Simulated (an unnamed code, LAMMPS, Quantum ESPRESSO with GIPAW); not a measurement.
# Melt-quench, DFT and GIPAW on a model amorphous hafnia

Aim: build a small model, relax it by DFT, and compute the NMR parameters of every atom, sorted by its surroundings. The system is an amorphous hafnia of 33 atoms, Hf11O22.

## (1) A classical quench

A disordered network takes many picoseconds of dynamics to form, which is cheap only with a classical potential.

11 ZrO2 are placed at random in a cube, melted at 3500 K and cooled at 100 K/ps under a pair potential with partial charges, then annealed from 600 K and put through a short minimisation. The parameters are a working set for making starting structures, not a validated force field for this composition.

Input file glass.data:

```
glass

33 atoms
2 atom types

0 7.4770 xlo xhi
0 7.4770 ylo yhi
0 7.4770 zlo zhi

Masses

1 91.224 # Zr
2 15.999 # O

Atoms # charge

1 1 2.4000 1.8546 4.6169 0.6195
2 1 2.4000 7.0441 0.5588 4.2578
3 1 2.4000 4.9913 2.7028 5.2405
4 1 2.4000 5.1098 5.3978 6.6018
5 1 2.4000 0.9493 3.4835 2.1058
6 1 2.4000 5.1869 4.3321 2.7327
7 1 2.4000 2.6719 3.6169 5.3880
8 1 2.4000 5.6393 0.7303 0.7318
9 1 2.4000 4.5381 0.8127 4.1457
10 1 2.4000 1.4374 5.9554 3.5175
11 1 2.4000 0.5255 4.0284 7.0178
12 2 -1.2000 4.4034 0.1063 5.9184
13 2 -1.2000 4.4162 7.2368 1.5298
14 2 -1.2000 6.2855 4.7439 0.2617
15 2 -1.2000 0.2472 4.0734 3.8049
16 2 -1.2000 1.3922 2.2154 3.7167
17 2 -1.2000 6.0300 1.4439 2.7549
18 2 -1.2000 1.5119 6.6099 0.3568
19 2 -1.2000 1.6482 1.7896 7.1536
20 2 -1.2000 0.9234 1.3618 1.7514
21 2 -1.2000 2.9068 0.5625 0.3458
22 2 -1.2000 4.5128 2.6877 2.0872
23 2 -1.2000 7.2903 0.3303 0.0242
24 2 -1.2000 4.4456 4.7172 0.9135
[... 6 lines left out ...]
31 2 -1.2000 2.2553 5.6401 6.5153
32 2 -1.2000 4.0374 5.9481 5.2425
33 2 -1.2000 1.7075 0.0192 5.8672
```

Input file in.glass:

```
units metal
atom_style charge
boundary p p p
read_data glass.data
pair_style hybrid/overlay coul/dsf 0.25 8.0 pedone 5.5
pair_coeff * * coul/dsf
pair_coeff 1 1 pedone 0 1 1 20 # Zr-Zr
pair_coeff 1 2 pedone 0.206237 2.479675 2.436997 1 # Zr-O
pair_coeff 2 2 pedone 0.042395 1.379316 3.618701 22 # O-O
neigh_modify every 1 delay 0 check yes one 4000
minimize 1e-6 1e-6 300 3000
reset_timestep 0
timestep 0.001
velocity all create 3500 5395 mom yes rot yes
thermo_style custom step temp pe press vol density
thermo 5000
fix 1 all nvt temp 3500 3500 0.1
run 20000
unfix 1
timestep 0.002
thermo 1333
dump 1 all custom 3200 quench.dump id type xs ys zs
dump_modify 1 sort id
fix 2 all nvt temp 3500 300 0.1
run 16000
unfix 2
undump 1
thermo 2500
fix 3 all npt temp 600 300 0.1 iso 1.0 1.0 1.0
run 15000
unfix 3
fix 4 all box/relax iso 0.0
minimize 1e-10 1e-8 2000 20000
write_dump all custom final.dump id type xs ys zs modify sort id
```

Started as:

```bash
> lmp -in in.glass -log none -nocite
```

Numbers of over 12 decimals in the logs are rounded to 6 here.

The log of the run:

```text
LAMMPS
  orthogonal box = (0 0 0) to (7.477 7.477 7.477)
  33 atoms
   Step          Temp          E_pair         E_mol          TotEng         Press
         0   0             -208.18919      0             -208.18919      876939.87
       122   0             -497.81284      0             -497.81284      60725.692
122 steps with 33 atoms
Minimization stats:
  Stopping criterion = linesearch alpha is zero
  Energy initial, next-to-last, final =
     -208.189185963049  -497.812837124896  -497.812837124896
   Step          Temp          PotEng         Press          Volume        Density
         0   3500          -497.81284      97718.697      418.00564      5.3845307
      5000   3023.313      -481.69087      167294.84      418.00564      5.3845307
     10000   3418.6958     -479.53514      175826.39      418.00564      5.3845307
     15000   3477.326      -481.2544       161919.93      418.00564      5.3845307
     20000   3686.3699     -487.60117      104922.34      418.00564      5.3845307
20000 steps with 33 atoms
   Step          Temp          PotEng         Press          Volume        Density
     20000   3686.3699     -487.60117      104922.34      418.00564      5.3845307
     21328   3384.5335     -485.94652      171428.38      418.00564      5.3845307
     22661   2322.5574     -479.60946      165337.02      418.00564      5.3845307
     23994   3166.0495     -488.56032      183617.9       418.00564      5.3845307
     25327   2556.577      -487.97008      128530.46      418.00564      5.3845307
     26660   2209.2391     -490.82687      135644.93      418.00564      5.3845307
     27993   1706.8179     -492.97137      105814.02      418.00564      5.3845307
     29326   1800.0368     -493.30231      141124.1       418.00564      5.3845307
     30659   1545.0337     -494.28402      68226.4        418.00564      5.3845307
     31992   861.06522     -495.92387      134755.01      418.00564      5.3845307
     33325   660.54061     -497.49966      82545.135      418.00564      5.3845307
     34658   742.27308     -498.59483      85288.471      418.00564      5.3845307
     35991   315.41249     -499.76093      52001.07       418.00564      5.3845307
     36000   291.99545     -499.64738      66831.735      418.00564      5.3845307
16000 steps with 33 atoms
   Step          Temp          PotEng         Press          Volume        Density
     36000   291.99545     -499.64738      66831.735      418.00564      5.3845307
     37500   535.71517     -498.69768      14449.798      451.44418      4.9856977
     40000   589.00968     -498.93563      7833.5216      448.66921      5.0165336
     42500   463.94392     -499.28144     -6808.8235      454.94769      4.9473033
     45000   453.67981     -499.45646     -5264.6115      450.47526      4.9964214
     47500   373.96149     -499.086       -268.53715      441.47848      5.0982421
     50000   373.62287     -500.01303      5535.0055      442.01581      5.0920446
     51000   309.91517     -499.70836      8821.6637      452.46248      4.974477
15000 steps with 33 atoms
WARNING: Energy due to 1 extra global DOFs will be included in minimizer energies
   Step          Temp          PotEng         Press          Volume        Density
     51000   309.91517     -499.70836      8821.6637      452.46248      4.974477
     51016   309.91517     -499.72893      3901.3963      453.3693       4.9645271
16 steps with 33 atoms
Minimization stats:
  Stopping criterion = energy tolerance
  Energy initial, next-to-last, final =
     -499.708356925817  -499.728925855344  -499.728925873924
```

After the quench: Zr replaced by Hf.

## (2) Relaxation by DFT

NMR parameters follow bond lengths and angles closely, so the start is relaxed by DFT first. Cell and atoms are free.

This step: DFT, PBE, plane waves, PAW, scalar-relativistic, relaxation; PAW set soft_1 (unnamed code).

Input file input.yaml:

```yaml
crystal:
  lattice:
    - [7.6821721766, 0.0, 0.0]
    - [0.0, 7.6821721766, 0.0]
    - [0.0, 0.0, 7.6821721766]
  atoms:
    - { symbol: Hf, position: [0.984637, 0.779435, 0.199887] }
    - { symbol: Hf, position: [0.698367, 0.130906, 0.939268] }
    - { symbol: Hf, position: [0.322801, 0.149401, 0.290117] }
    - { symbol: Hf, position: [0.678951, 0.94875, 0.554681] }
    - { symbol: Hf, position: [0.377234, 0.539233, 0.44582] }
    - { symbol: Hf, position: [0.692821, 0.634368, 0.9533] }
    - { symbol: Hf, position: [0.307546, 0.47281, 0.944513] }
    - { symbol: Hf, position: [0.091866, 0.198346, 0.648522] }
    - { symbol: Hf, position: [0.308153, 0.955729, 0.927447] }
    - { symbol: Hf, position: [0.021059, 0.700451, 0.62873] }
    - { symbol: Hf, position: [0.863191, 0.334212, 0.331851] }
    - { symbol: O, position: [0.514987, 0.010661, 0.764458] }
    - { symbol: O, position: [0.488457, 0.084728, 0.102984] }
    - { symbol: O, position: [0.146662, 0.931436, 0.709897] }
    - { symbol: O, position: [0.796509, 0.889457, 0.045604] }
    - { symbol: O, position: [0.767669, 0.723534, 0.713832] }
    - { symbol: O, position: [0.202176, 0.230889, 0.897437] }
    - { symbol: O, position: [0.186779, 0.947559, 0.15959] }
    - { symbol: O, position: [0.502846, 0.769551, 0.448955] }
    - { symbol: O, position: [0.776142, 0.571358, 0.214282] }
    - { symbol: O, position: [0.348301, 0.413716, 0.210279] }
    - { symbol: O, position: [0.42908, 0.713599, 0.976274] }
    - { symbol: O, position: [0.956205, 0.42596, 0.575302] }
    - { symbol: O, position: [0.87232, 0.255528, 0.080827] }
    - { symbol: O, position: [0.063864, 0.632405, 0.988362] }
    - { symbol: O, position: [0.062456, 0.169234, 0.375209] }
    - { symbol: O, position: [0.847915, 0.107441, 0.714897] }
    - { symbol: O, position: [0.654834, 0.186055, 0.403438] }
    - { symbol: O, position: [0.571027, 0.397895, 0.904428] }
    - { symbol: O, position: [0.25339, 0.572779, 0.687838] }
    - { symbol: O, position: [0.130929, 0.63286, 0.381387] }
    - { symbol: O, position: [0.900948, 0.856708, 0.440942] }
    - { symbol: O, position: [0.335448, 0.281992, 0.535889] }
  symmetry: { detect: false }
kpoints:
  mp_grid: { grid: [2, 2, 2] }
scf:
  occupations: { method: fermi_dirac, width: 0.05 }
hamiltonian:
  xc: pbe
  pseudopotentials: { kind: paw, paw: { folder: soft_1 } }
output:
  forces: true
  stress: true
relax:
  f_tol: 0.04
  max_steps: 150
  escape_saddle: false
  cell: { stress_tol: 0.4, fix: [] }
```

Started as:

```bash
> dft run input.yaml --threads 4 --pin off --max-ram 16384MiB --backend cpu --events-out ev --progress --plain --runs-dir out
```

The log of the run:

```text
Engine: dft, aarch64-unknown-linux-gnu
Pseudopotentials: kind: paw
Pseudopotential: Hf, paw, valence charge 26, recommended cutoff 420 eV (normal), soft_1/Hf.paw
Pseudopotential: O, paw, valence charge 6, recommended cutoff 420 eV (normal), soft_1/O.paw
Functional definition: PBE
  parameter kappa = 0.804
  parameter beta = 0.066725
  exchange = pbe_x(kappa = kappa, mu = beta*pi^2/3)
  correlation = pbe_c(beta = beta)
Crystal: 33 atoms, lattice volume = 453.369 Å³
Basis set: ecut = 420 eV, 8829 PW (Γ), exchange–correlation on 108×108×108 points (8 copies of the dense FFT grid, shifted against one another)
Bands: 251, of which v1, the nominal top of the filled ones, is band 209 counted from 1 (208 counted from 0)
Symmetry: 1 space group operations
k-points: 8
Non-local potential: Hf, projectors of the file, l = 0: 3, l = 1: 2, l = 2: 2, l = 3: 3
Non-local potential: O, projectors of the file, l = 0: 2, l = 1: 2, l = 2: 1
PAW form: soft (Blöchl's): semilocal exchange-correlation on the pseudo side does not see the compensation charge
PAW one-centre angular grid: Hf, 590 points (default); XC on 64 Gauss nodes
PAW one-centre angular grid: O, 110 points (default); XC on 64 Gauss nodes
Initial density: superposition of atomic densities (chi_scale 0.1, normalization cell, long waves kept (reshape's long-wave potential 0.06 eV rms))
Initial wavefunctions: pseudopotential atomic-orbital guess
Functional: x = pbe(κ = 0.804, μ = 0.219515), c = pbe(β = 0.066725)
SCF iter   1: F=—  HF=-185488.771868 eV  |F-HF|=—  |Δ(HF+E_count)|=         —  Δρ=8.44e-2  dr2=2.95e1  ethr=3.10e-3  ⟨swp⟩=5.0  Hψ=6189  notcnv=0  defer=110
preconditioner: auto → Resta (q_TF=auto, 2.692 Å⁻¹)  ε∞=4.5  [insulator: Δε(μ)=2.777 eV  Ē_g=18.600 eV  σ=0.050 eV  W_gap=1.00  n_scr=146 (ndim 8)  ℏωp=34.7 eV  f_vac=0.057  D(μ)=0.00/eV (n_scr^D=0)  ε∞_Penn≈4.5]
SCF iter   2: F=—  HF=-185482.108295 eV  |F-HF|=—  |Δ(HF+E_count)|=    6.66e0  Δρ=4.01e-2  dr2=7.72e0  ethr=3.10e-3  ⟨swp⟩=2.5  Hψ=4005  notcnv=0  defer=289
SCF iter   3: F=—  HF=-185480.175815 eV  |F-HF|=—  |Δ(HF+E_count)|=    1.93e0  Δρ=2.34e-2  dr2=2.42e0  ethr=1.85e-3  ⟨swp⟩=2.5  Hψ=3000  notcnv=0  defer=289
SCF iter   4: F=—  HF=-185479.702098 eV  |F-HF|=—  |Δ(HF+E_count)|=   4.74e-1  Δρ=7.30e-3  dr2=1.93e-1  ethr=5.79e-4  ⟨swp⟩=3.1  Hψ=3996  notcnv=0  defer=288
SCF iter   5: F=—  HF=-185479.826998 eV  |F-HF|=—  |Δ(HF+E_count)|=   1.25e-1  Δρ=5.68e-3  dr2=1.27e-1  ethr=4.62e-5  ⟨swp⟩=2.0  Hψ=3484  notcnv=0  defer=288
SCF iter   6: F=—  HF=-185479.802932 eV  |F-HF|=—  |Δ(HF+E_count)|=   2.41e-2  Δρ=1.24e-3  dr2=7.55e-3  ethr=3.03e-5  ⟨swp⟩=2.0  Hψ=3088  notcnv=0  defer=288
SCF iter   7: F=—  HF=-185479.810130 eV  |F-HF|=—  |Δ(HF+E_count)|=   7.20e-3  Δρ=6.80e-4  dr2=2.08e-3  ethr=1.81e-6  ⟨swp⟩=2.0  Hψ=3392  notcnv=0  defer=288
SCF iter   8: F=—  HF=-185479.811739 eV  |F-HF|=—  |Δ(HF+E_count)|=   1.61e-3  Δρ=3.44e-4  dr2=5.64e-4  ethr=4.96e-7  ⟨swp⟩=2.0  Hψ=3392  notcnv=0  defer=288
SCF iter   9: F=—  HF=-185479.811676 eV  |F-HF|=—  |Δ(HF+E_count)|=   6.28e-5  Δρ=9.11e-5  dr2=5.30e-5  ethr=1.35e-7  ⟨swp⟩=2.0  Hψ=3392  notcnv=0  defer=288
SCF iter  10: F=—  HF=-185479.812646 eV  |F-HF|=—  |Δ(HF+E_count)|=   9.70e-4  Δρ=7.79e-5  dr2=2.48e-5  ethr=1.27e-8  ⟨swp⟩=2.1  Hψ=3660  notcnv=0  defer=288
SCF iter  11: F=—  HF=-185479.812647 eV  |F-HF|=—  |Δ(HF+E_count)|=   9.72e-7  Δρ=2.69e-5  dr2=3.51e-6  ethr=5.94e-9  ⟨swp⟩=2.0  Hψ=3384  notcnv=0  defer=288
SCF iter  12: F=—  HF=-185479.812651 eV  |F-HF|=—  |Δ(HF+E_count)|=   3.69e-6  Δρ=1.06e-5  dr2=6.22e-7  ethr=8.39e-10  ⟨swp⟩=2.2  Hψ=3378  notcnv=0  defer=288
SCF iter  13: F=—  HF=-185479.812651 eV  |F-HF|=—  |Δ(HF+E_count)|=   6.40e-7  Δρ=6.92e-6  dr2=2.15e-7  ethr=1.49e-10  ⟨swp⟩=2.1  Hψ=3085  notcnv=0  defer=288
[...]
SCF converged after 6 iterations
Free energy (F): -185481.802464 eV
Harris-Foulkes:  -185481.802464 eV  (|F-HF|=5.62e-9)
Internal energy: -185481.802464 eV  (E = F + TS)
E sigma→0 (E₀):  -185481.802464 eV
Fermi energy:    12.114752 eV
--- Per-component energies (eV) ---
  E_band       = -1635.156640
  E_kinetic    = 8151.434784
  E_local      = -91007.763412  (includes V_loc(G=0)·N_el)
  E_nonlocal   = 1854.245025
  E_hartree    = 42908.642956
  E_xc         = -4498.180579
  E_vxc        = -4800.671722  (∫ρ·V_xc dr)
  E_paw        = -88278.589791  (= ΣΔE_a)
  E_vpaw       = -1649.704438  (= ΣTr[D̂ρ^β])
  E_aug_tail   = 0.017436  (compensation charges beyond the density's cutoff)
  E_ewald      = -54611.608883
  E_smearing   = -0.000000  (= −TS)
  E_closure    = -0.000000  (closes the sum)
  Σ components = -185481.802464   (vs F -185481.802464, Δ=0.00e0)
--- Forces (eV/Å), atoms counted from 1 ---
  atom   1  Hf     0.00693221     0.00056807     0.00792965
  atom   2  Hf    -0.02517517     0.01502610    -0.00159249
  atom   3  Hf    -0.00550463     0.02176386     0.00430445
  atom   4  Hf    -0.00029969    -0.02550307    -0.01128518
  atom   5  Hf    -0.00419864    -0.00931183     0.01679809
  atom   6  Hf    -0.03791205    -0.01391871    -0.02316874
  atom   7  Hf     0.00266823     0.00431509    -0.00261899
  atom   8  Hf    -0.00334514     0.00832813    -0.02288540
  atom   9  Hf    -0.01231482    -0.01829388     0.00585495
  atom  10  Hf     0.00275181    -0.02429987     0.00512345
  atom  11  Hf     0.00833579    -0.00535567     0.01378975
  atom  12  O      0.01861113     0.00931978     0.00136372
  atom  13  O     -0.00823987    -0.00634517     0.00425667
  atom  14  O      0.00760042     0.00019909     0.01116255
[...]
atom  29  O      0.01571278     0.02743285     0.00445415
  atom  30  O      0.00493085     0.00490370     0.00662224
  atom  31  O     -0.00564393     0.00429124    -0.00919907
  atom  32  O     -0.01433285     0.00642984     0.01126366
  atom  33  O     -0.00016410    -0.01561644    -0.00802961
  max |Σ_I F_I| component: 5.56e-5 eV/Å
--- Stress (GPa, compression-positive) ---
        0.060394      -0.031696      -0.085987
       -0.031696      -0.126615       0.075556
       -0.085987       0.075556       0.182652
  P = ⅓ Tr σ = 0.0388 GPa (0.388 kbar)
--- Relaxed structure (5 steps of the walk, 5 accepted, 1 SCFs on fresh bases) ---
  F+E_penalty+E_count = -185481.80246437 eV   max|allowed force component| = 3.791e-2 eV/Å   (the final SCF, on the basis selected at the relaxed cell)
  cell:  # Å, volume = 447.1026 Å³
    - [7.732853, -0.028810, -0.080682]
    - [-0.028810, 7.412567, 0.167348]
    - [-0.080682, 0.167348, 7.804794]
  atoms:
    - { symbol: Hf, position: [0.986491, 0.795405, 0.200987] }
    - { symbol: Hf, position: [0.693717, 0.142271, 0.932632] }
    - { symbol: Hf, position: [0.343009, 0.148683, 0.296841] }
    - { symbol: Hf, position: [0.668895, 0.937873, 0.565716] }
    - { symbol: Hf, position: [0.359432, 0.544940, 0.453211] }
    - { symbol: Hf, position: [0.692504, 0.637942, 0.970086] }
    - { symbol: Hf, position: [0.301322, 0.477513, 0.948029] }
    - { symbol: Hf, position: [0.086464, 0.201999, 0.645891] }
    - { symbol: Hf, position: [0.306811, 0.945110, 0.924377] }
    - { symbol: Hf, position: [0.016092, 0.692217, 0.626191] }
    - { symbol: Hf, position: [0.847335, 0.314998, 0.323212] }
    - { symbol: O, position: [0.517386, -0.00700917, 0.767601] }
    - { symbol: O, position: [0.479524, 0.090756, 0.082785] }
    - { symbol: O, position: [0.148290, 0.929490, 0.703079] }
    - { symbol: O, position: [0.790709, 0.890763, 0.043950] }
    - { symbol: O, position: [0.779185, 0.716482, 0.735734] }
    - { symbol: O, position: [0.209497, 0.229290, 0.878760] }
    - { symbol: O, position: [0.190434, 0.963965, 0.161112] }
    - { symbol: O, position: [0.502657, 0.768197, 0.451239] }
    - { symbol: O, position: [0.805128, 0.569177, 0.207725] }
    - { symbol: O, position: [0.343804, 0.408321, 0.213430] }
    - { symbol: O, position: [0.449407, 0.713683, 0.994890] }
    - { symbol: O, position: [0.936988, 0.428745, 0.566995] }
    - { symbol: O, position: [0.866461, 0.256286, 0.081302] }
    - { symbol: O, position: [0.101717, 0.659748, 0.987695] }
[...]
- { symbol: O, position: [0.568450, 0.403499, 0.901399] }
    - { symbol: O, position: [0.257929, 0.566192, 0.693490] }
    - { symbol: O, position: [0.141013, 0.654144, 0.384034] }
    - { symbol: O, position: [0.886250, 0.850359, 0.440389] }
    - { symbol: O, position: [0.339454, 0.270484, 0.531298] }
```

Elapsed: 2.6 min, on 4 threads of Arm Neoverse V1, shared host; peak memory 2.5 GiB; 10 min of CPU time.

Relaxation path:

```
step  energy less that of the first step (eV)  largest force component (eV/Å)  pressure (GPa)  volume (Å³)
   1                                   0.0000                          1.8018           -3.61       453.37
   2                                  -1.4810                          1.3163            0.51       442.94
   3                                  -1.9464                          0.2480            0.31       445.03
   4                                  -1.9728                          0.1753           -0.10       447.46
   5                                  -1.9872                          0.0382            0.04       447.10
  6*                                  -1.9898                          0.0379            0.04       447.10
```

Relaxation steps marked * repeat the geometry before them on a plane-wave basis chosen anew for their cell, so energy and pressure can jump there.

```
     cell as run  before  after  change
           a (Å)   7.682  7.733  +0.7 %
           b (Å)   7.682  7.415  -3.5 %
           c (Å)   7.682  7.807  +1.6 %
           α (°)   90.00  87.48  -2.8 %
           β (°)   90.00  91.19  +1.3 %
           γ (°)   90.00  90.45  +0.5 %
volume (Å³/atom)   13.74  13.55  -1.4 %
```

The atoms that moved most (Å, as changes of fractional coordinates times the final cell):

```
atom      dx      dy      dz  length
 O25   0.292   0.201  -0.004   0.355
 O28  -0.143  -0.192  -0.105   0.261
 O20   0.225  -0.018  -0.054   0.232
 O22   0.156   0.003   0.144   0.212
Hf11  -0.121  -0.143  -0.069   0.200
 O16   0.087  -0.049   0.169   0.196
 O31   0.077   0.158   0.023   0.177
 O13  -0.068   0.042  -0.156   0.175
```

The relaxed structure:

```xyz
33
Lattice="7.7329 -0.0288 -0.0807 -0.0288 7.4126 0.1673 -0.0807 0.1673 7.8048" Properties=species:S:1:pos:R:3 pbc="T T T"
Hf    7.5893    5.9012    1.6222
Hf    5.2851    1.1907    7.2468
Hf    2.6242    1.1419    2.3140
Hf    5.0998    7.0274    4.5183
Hf    2.7272    4.1049    3.5994
Hf    5.2584    4.8712    7.6222
Hf    2.2398    3.6896    7.4548
Hf    0.6107    1.6029    5.0679
Hf    2.2707    7.1515    7.3480
Hf    0.0540    5.2354    5.0018
Hf    6.5172    2.3646    2.5070
O     3.9391    0.0616    5.9481
O     3.6988    0.6728    0.6226
O     1.0632    7.0033    5.6310
O     6.0852    6.5874    0.4283
O     5.9453    5.4116    5.7993
O     1.5425    1.8407    6.8800
O     1.4318    7.1669    1.4034
O     3.8284    5.7553    3.6098
O     6.1928    4.2306    1.6515
O     2.6296    3.0525    1.7064
O     3.3744    5.4438    7.8481
O     7.1875    3.2460    4.4214
O     6.6863    1.8884    0.6075
O     0.6879    5.0528    7.8110
O     0.4729    1.3555    2.9794
O     6.4141    0.9291    5.5172
O     4.8830    1.2359    3.0221
O     4.3114    3.1254    7.0569
O     1.9223    4.3056    5.4865
O     1.0406    4.9091    3.0954
O     6.7932    6.3515    3.5079
O     2.5743    2.0841    4.1646
```

[end of part 1 of 3]

[Banner, clock, file and message-heading lines were taken out of the pw.x and gipaw.x logs.]

[Logs are printed without paths, hosts, clocks, repeated set-up lines and the standing remarks that a program may print on its own settings, such as how far it seeks lower states.]

[Hosts, paths, dates, database ids (printed as entryN), source tags and the programs' standing remarks are cut or masked in the printed files.]

[Where a shifted k mesh is named, it is that of the shielding runs; field gradients and relaxations by the unnamed code can have run on the unshifted mesh.]

[This study's Quantum ESPRESSO runs used a patched development version (8.0dev).]
